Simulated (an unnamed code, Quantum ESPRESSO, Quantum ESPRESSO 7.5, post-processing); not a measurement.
# Y(0001), 4 layers, one monolayer of F on fcc sites against a metal electrode

How does the Fermi level of Y(0001), 4 layers, one monolayer of F on fcc sites move as charge is added against a counter-electrode?

Main program and level: Quantum ESPRESSO 7.5; plane-wave DFT, PBE, GBRV ultrasoft pseudopotentials (geometry by the unnamed code with PAW datasets; geometry under PBE).

Most raw output is cut from this account.

**1. The structure**

The cell holds 5 atoms: 4 Y and 1 F. Its edges and angles: a = 3.650 Å, b = 3.650 Å, c = 26.601 Å, α = 90.0°, β = 90.0°, γ = 60.0°. It derives from Y. Vacuum lies along c.

Coordinates:

```cif
data_structure
_symmetry_space_group_name_H-M 'P 1'
_symmetry_Int_Tables_number 1
_cell_length_a 3.6500
_cell_length_b 3.6500
_cell_length_c 26.6012
_cell_angle_alpha 90.000
_cell_angle_beta 90.000
_cell_angle_gamma 60.000
_cell_volume 306.91
loop_
_atom_site_label
_atom_site_type_symbol
_atom_site_fract_x
_atom_site_fract_y
_atom_site_fract_z
_atom_site_occupancy
Y1 Y 0.66667 0.66667 0.29322 1
Y2 Y 0.00000 0.00000 0.40100 1
Y3 Y 0.66667 0.66667 0.50878 1
Y4 Y 0.00000 0.00000 0.61656 1
F5 F 0.33333 0.33333 0.66499 1
```

This run has no spin polarisation although its electron count is odd. A spin-polarised state was not tried and may lie lower.

**2. Geometry from the unnamed code**

A relaxation in the unnamed code fixes the structure of this slab for the runs on it.

Input file input.yaml:

```yaml
crystal:
  lattice:
    - [3.65, 0.0, 0.0]
    - [1.825, 3.1609927238, 0.0]
    - [0.0, 0.0, 26.601225]
  atoms:
    - { symbol: "Y", position: [0.6666666667, 0.6666666667, 0.2932195792] }
    - { symbol: "Y", position: [0.0, 0.0, 0.4009993901] }
    - { symbol: "Y", position: [0.6666666667, 0.6666666667, 0.508779201] }
    - { symbol: "Y", position: [0.0, 0.0, 0.6165590119] }
    - { symbol: F, position: [0.3333333333, 0.3333333333, 0.6649942153] }
kpoints:
  mp_grid: { grid: [6, 6, 1] }
hamiltonian:
  xc: pbe
scf:
  occupations: { method: fermi_dirac, width: 0.1 }
  convergence: { dr2_threshold: 1.0e-08 }
efield:
  axis: 3
  dipole_correction: true
  ramp_position: 0.97
  ramp_width: 0.04
relax:
  f_tol: 0.01
  constraints: [{ sites: [0, 1] }]
output:
  write_potential: true
  write_density: true
  volumetric_format: npy
```

Command:

```
$ dft run input.yaml --threads 2 --pin off --max-ram 4096MiB --backend cpu --events-out ev --progress --plain --runs-dir out
```

Run time: 10 s. Hardware: 2 threads of Arm Neoverse V2, shared host; peak memory 0.48 GiB; 20 s of CPU time.

Step by step:

```
step  energy less that of the first step (eV)  largest force component (eV/Å)
   1                                   0.0000                          0.6811
   2                                  -0.0215                          0.4708
   3                                  -0.0465                          0.0920
   4                                  -0.0474                          0.0049
```

The atoms that moved most (Å):

```
atom     dx     dy      dz  length
  F5  0.000  0.000  -0.123   0.123
  Y3  0.000  0.000   0.025   0.025
  Y4  0.000  0.000   0.016   0.016
```

Final coordinates:

```xyz
5
Lattice="3.6500 0.0000 0.0000 1.8250 3.1610 0.0000 0.0000 0.0000 26.6012" Properties=species:S:1:pos:R:3
Y     3.6500    2.1073    7.8000
Y     0.0000    0.0000   10.6671
Y     3.6500    2.1073   13.5595
Y     0.0000    0.0000   16.4169
F     1.8250    1.0537   17.5662
```

The relaxation lowers the energy by 9 meV an atom. Held were the atoms numbered 1 and 2; the forces quoted are those on the free ones.

This step gave:

```
free energy                     : -16204.5466 eV
energy at zero smearing         : -16204.4061 eV
smearing term TS                : 0.2811 eV
Fermi energy                    : 2.563 eV
symmetry operations             : 6
work function of the upper face : 3.084 eV
work function of the lower face : 3.363 eV
dipole along the normal         : 0.01774 e·Å
```

**3. Ground state: charge -0.0346 e a cell**

ESM with bc3 puts vacuum below and a metal electrode at the cell's upper end, z = c/2, which holds the counter charge and sets the zero of potential. tot_charge counts missing electrons, so a negative value adds electrons. The energies and forces that the log prints for charged cells are not used here.

Level of this step: plane-wave DFT, PBE, GBRV ultrasoft pseudopotentials (Quantum ESPRESSO 7.5).

Input file q0.in:

```
&control
  prefix = 'q0'
  outdir = './out'
  pseudo_dir = './pseudo'
  calculation = 'scf'
  tprnfor = .true.
/
&system
  ibrav = 0
  nat = 5
  ntyp = 2
  ecutwfc = 40
  ecutrho = 200
  occupations = 'smearing'
  smearing = 'mv'
  degauss = 0.02
  assume_isolated = 'esm'
  esm_bc = 'bc3'
  tot_charge = -0.0346
/
&electrons
  conv_thr = 1e-08
  mixing_beta = 0.4
  electron_maxstep = 120
  mixing_mode = 'local-TF'
/
ATOMIC_SPECIES
  Y   88.9058  y_pbe_v1.4.uspp.F.UPF
  F   18.9984  f_pbe_v1.4.uspp.F.UPF
CELL_PARAMETERS angstrom
  3.64999999999238 0.00000000000000 0.00000000000000
  1.82499999999619 3.16099272380660 0.00000000000000
  0.00000000000000 0.00000000000000 26.60122500000000
ATOMIC_POSITIONS crystal
  Y   0.666666666667 0.666666666667 -0.132599349437
  Y   -0.000000000000 -0.000000000000 -0.024819538537
  Y   0.666666666667 0.666666666667 0.083914217781
  Y   -0.000000000000 -0.000000000000 0.191328496863
  F   0.333333333333 0.333333333333 0.234534504679
K_POINTS automatic
  6 6 1 0 0 0
```

Command:

```
$ OMP_NUM_THREADS=1 mpirun -n 2 pw.x -nk 2 -in q0.in > q0.out
```

The run finished, but its numbers are not taken as the system's. The fault: added electrons spill across the gap towards the electrode.

**4. SCF with pw.x: charge -0.0173 e**

The charge is stepped; where the run before has converged, its density is the start.

q1.in is the input of step 3 with these lines changed:

```diff
@@ -1,3 +1,3 @@
 &control
-  prefix = 'q0'
+  prefix = 'q1'
   outdir = './out'
@@ -18,3 +18,3 @@
   esm_bc = 'bc3'
-  tot_charge = -0.0346
+  tot_charge = -0.0173
 /
@@ -25,2 +25,3 @@
   mixing_mode = 'local-TF'
+  startingpot = 'file'
 /
```

Command:

```
$ cp -r out/q0.save out/q1.save
$ OMP_NUM_THREADS=1 mpirun -n 2 pw.x -nk 2 -in q1.in > q1.out
```

Read from the output:

| Item | Value |
| --- | --- |
| Fermi energy | -1.262 eV |
| vacuum line at the lower end of the cell, over the Fermi level | 3.300 eV |
| slope of the potential above | -0.2698 eV/Å |
| vacuum line at the upper end of the cell, over the Fermi level | 1.262 eV |

**5. SCF with pw.x**

q2.in is the input of step 4 with these lines changed:

```diff
@@ -1,3 +1,3 @@
 &control
-  prefix = 'q1'
+  prefix = 'q2'
   outdir = './out'
@@ -18,3 +18,3 @@
   esm_bc = 'bc3'
-  tot_charge = -0.0173
+  tot_charge = 0.0
 /
```

Command:

```
$ cp -r out/q1.save out/q2.save
$ OMP_NUM_THREADS=1 mpirun -n 2 pw.x -nk 2 -in q2.in > q2.out
```

Numbers from this step:

* Fermi energy: -3.074 eV
* vacuum line at the lower end of the cell, over the Fermi level: 3.303 eV
* slope of the potential above: 3.53e-5 eV/Å
* vacuum line at the upper end of the cell, over the Fermi level: 3.074 eV

The run needed 38 iterations to bring the estimated error under 1e-08 Ry.

The electrode's potential over the Fermi level goes from 1.262 to 3.074 eV, the far face's from 3.300 to 3.303 eV.

**6. SCF with pw.x: charge 0.0173 e**

q3.in is the input of step 5 with these lines changed:

```diff
@@ -1,3 +1,3 @@
 &control
-  prefix = 'q2'
+  prefix = 'q3'
   outdir = './out'
@@ -18,3 +18,3 @@
   esm_bc = 'bc3'
-  tot_charge = 0.0
+  tot_charge = 0.0173
 /
```

Command:

```
$ cp -r out/q2.save out/q3.save
$ OMP_NUM_THREADS=1 mpirun -n 2 pw.x -nk 2 -in q3.in > q3.out
```

Numbers from this step:

| Quantity | Value |
| --- | --- |
| Fermi energy | -4.909 eV |
| vacuum line at the lower end of the cell, over the Fermi level | 3.298 eV |
| slope of the potential above | 0.2698 eV/Å |
| vacuum line at the upper end of the cell, over the Fermi level | 4.908 eV |

The electrode's potential over the Fermi level goes from 3.074 to 4.908 eV, the far face's from 3.303 to 3.298 eV.

**7. Self-consistent run: charge 0.0346 e**

q4.in is the input of step 6 with these lines changed:

```diff
@@ -1,3 +1,3 @@
 &control
-  prefix = 'q3'
+  prefix = 'q4'
   outdir = './out'
@@ -18,3 +18,3 @@
   esm_bc = 'bc3'
-  tot_charge = 0.0173
+  tot_charge = 0.0346
 /
```

Command:

```
$ cp -r out/q3.save out/q4.save
$ OMP_NUM_THREADS=1 mpirun -n 2 pw.x -nk 2 -in q4.in > q4.out
```

Numbers from this step:

* Fermi energy: -6.758 eV
* vacuum line at the lower end of the cell, over the Fermi level: 3.295 eV
* slope of the potential above: 0.5397 eV/Å
* vacuum line at the upper end of the cell, over the Fermi level: 6.756 eV

The electrode's potential over the Fermi level goes from 4.908 to 6.756 eV, the far face's from 3.298 to 3.295 eV.

**8. SCF with pw.x: charge 0.0692 e**

q5.in is the input of step 7 with these lines changed:

```diff
@@ -1,3 +1,3 @@
 &control
-  prefix = 'q4'
+  prefix = 'q5'
   outdir = './out'
@@ -18,3 +18,3 @@
   esm_bc = 'bc3'
-  tot_charge = 0.0346
+  tot_charge = 0.0692
 /
```

Command:

```
$ cp -r out/q4.save out/q5.save
$ OMP_NUM_THREADS=1 mpirun -n 2 pw.x -nk 2 -in q5.in > q5.out
```

This step gave:

* Fermi energy: -10.49 eV
* vacuum line at the lower end of the cell, over the Fermi level: 3.305 eV
* slope of the potential above: 1.079 eV/Å
* vacuum line at the upper end of the cell, over the Fermi level: 10.48 eV

The electrode's potential over the Fermi level goes from 6.756 to 10.483 eV, the far face's from 3.295 to 3.305 eV.

Gauss's law asks for a slope of 180.95 q/A = 1.085 eV/Å in the gap; the run gives 1.079.

Each curve counts from the Fermi level of its own run.

The potential energy (potential at -0.0173 e) oscillates, so the rows of the table below give means over windows of 2.89 Å about each position, cut where the curve ends. Its maxima inside the range that stand out by 2 % of the span (Å: eV): -2.1: 0.959, 0.8: 0.784, 3.7: 1.11, 7.8: 2.66. Its minima: -3.5: -20.4, -0.7: -20.0, 2.2: -20.0, 5.1: -20.7.

The runs together. The potential energy by z; means over each step:

```
 z (Å)  potential at -0.0173 e (eV)  potential at 0 e (eV)  potential at 0.0173 e (eV)  potential at 0.0346 e (eV)  potential at 0.0692 e (eV)
-11.86                         3.30                   3.30                        3.30                        3.30                        3.30
 -8.96                         3.30                   3.30                        3.30                        3.29                        3.30
 -6.07                         2.48                   2.49                        2.48                        2.48                        2.49
 -3.18                        -7.60                  -7.60                       -7.60                       -7.61                       -7.60
 -0.29                        -7.33                  -7.32                       -7.33                       -7.33                       -7.32
  2.60                        -7.19                  -7.19                       -7.19                       -7.19                       -7.19
  5.49                        -9.24                  -9.21                       -9.18                       -9.14                       -9.07
  8.38                         2.44                   2.93                        3.44                        3.96                        5.03
 11.27                         1.81                   3.07                        4.36                        5.65                        8.28
```

**9. Potential against charge, and the capacitance**

Numbers from this step:

```
mean capacitance (straight-line fit) : 1.302 μF/cm²
effective gap ε₀/C                   : 6.801 Å
```

Electrode's potential less the Fermi level against charge of the slab:

```
charge of the slab (1e13 e/cm²)  electrode's potential less the Fermi level (eV)
                          -1.50                                             1.26
                           0.00                                             3.07
                           1.50                                             4.91
                           3.00                                             6.76
                           6.00                                             10.5
```

Differential capacitance against charge of the slab:

```
charge of the slab (1e13 e/cm²)  differential capacitance (μF/cm²)
                          -0.75                               1.33
                           0.75                               1.31
                           2.25                               1.30
                           4.50                               1.29
```

**10. Ground state: constant Fermi level -4.5 eV**

GC-SCF turns the question round: the Fermi level is set (gcscf_mu, against the electrode) and the charge is found.

mu0.in is the input of step 8 with these lines changed:

```diff
@@ -1,3 +1,3 @@
 &control
-  prefix = 'q5'
+  prefix = 'mu0'
   outdir = './out'
@@ -18,10 +18,14 @@
   esm_bc = 'bc3'
-  tot_charge = 0.0692
+  lgcscf = .true.
+  gcscf_mu = -4.5
+  gcscf_conv_thr = 0.001
 /
 &electrons
-  conv_thr = 1e-08
-  mixing_beta = 0.4
-  electron_maxstep = 120
-  mixing_mode = 'local-TF'
-  startingpot = 'file'
+  conv_thr = 1e-09
+  mixing_beta = 0.2
+  electron_maxstep = 160
+  mixing_mode = 'TF'
+  diagonalization = 'rmm-davidson'
+  diago_rmm_conv = .false.
+  diago_full_acc = .true.
 /
```

Command:

```
$ OMP_NUM_THREADS=1 mpirun -n 2 pw.x -nk 2 -in mu0.in > mu0.out
```

This step gave:

| Property | Result |
| --- | --- |
| Fermi energy | -4.500 eV |
| charge found by GC-SCF | 0.01342 e |
| vacuum line at the lower end of the cell, over the Fermi level | 3.315 eV |
| slope of the potential above | 0.2093 eV/Å |
| vacuum line at the upper end of the cell, over the Fermi level | 4.499 eV |

The potential energy, planar mean oscillates, so the rows of the table below give means over windows of 1 Å about each position, cut where the curve ends. Its maxima inside the range that stand out by 2 % of the span (Å: eV): -2.1: 0.971, 0.8: 0.797, 3.7: 1.11. Its minima: -3.5: -20.4, -0.7: -20.0, 2.2: -20.0, 5.1: -20.7.

Electrostatic potential energy of an electron; zero at the Fermi level. The potential energy, planar mean by z; means over each step:

```
z (Å)  potential energy, planar mean (eV)
  -13                                3.32
  -12                                3.32
  -11                                3.32
  -10                                3.31
   -9                                3.31
   -8                                3.31
   -7                                3.26
   -6                                2.92
   -5                               0.774
   -4                               -11.8
   -3                               -10.3
   -2                              0.0346
   -1                               -13.4
    0                               -7.69
    1                              -0.485
    2                               -14.9
    3                               -5.44
    4                               -1.28
    5                               -16.8
    6                               -7.93
    7                                1.34
    8                                3.33
    9                                3.59
   10                                3.81
   11                                4.02
   12                                4.23
   13                                4.40
```

Gauss's law asks for a slope of 180.95 q/A = 0.210 eV/Å in the gap; the run gives 0.209.

**11. Self-consistent run: constant Fermi level -6.0 eV**

mu1.in is the input of step 10 with these lines changed:

```diff
@@ -1,3 +1,3 @@
 &control
-  prefix = 'mu0'
+  prefix = 'mu1'
   outdir = './out'
@@ -19,3 +19,3 @@
   lgcscf = .true.
-  gcscf_mu = -4.5
+  gcscf_mu = -6.0
   gcscf_conv_thr = 0.001
```

Command:

```
$ OMP_NUM_THREADS=1 mpirun -n 2 pw.x -nk 2 -in mu1.in > mu1.out
```

Numbers from this step:

```
Fermi energy                                                   : -6.000 eV
charge found by GC-SCF                                         : 0.02754 e
vacuum line at the lower end of the cell, over the Fermi level : 3.289 eV
slope of the potential above                                   : 0.4295 eV/Å
vacuum line at the upper end of the cell, over the Fermi level : 5.998 eV
```

Gauss's law asks for a slope of 180.95 q/A = 0.432 eV/Å in the gap; the run gives 0.430.

(Continued in part 2 of 2.)

[Logs are printed without paths, hosts, clocks, repeated set-up lines and the standing remarks that a program may print on its own settings, such as how far it seeks lower states.]

[Hosts, paths, dates, database ids (printed as entryN), source tags and the programs' standing remarks are cut or masked in the printed files.]

[Maps of the electrostatic potential energy from the unnamed code leave out the sawtooth potential of an applied field or a dipole correction, so their vacuum need not be flat; planar profiles and work functions include it.]
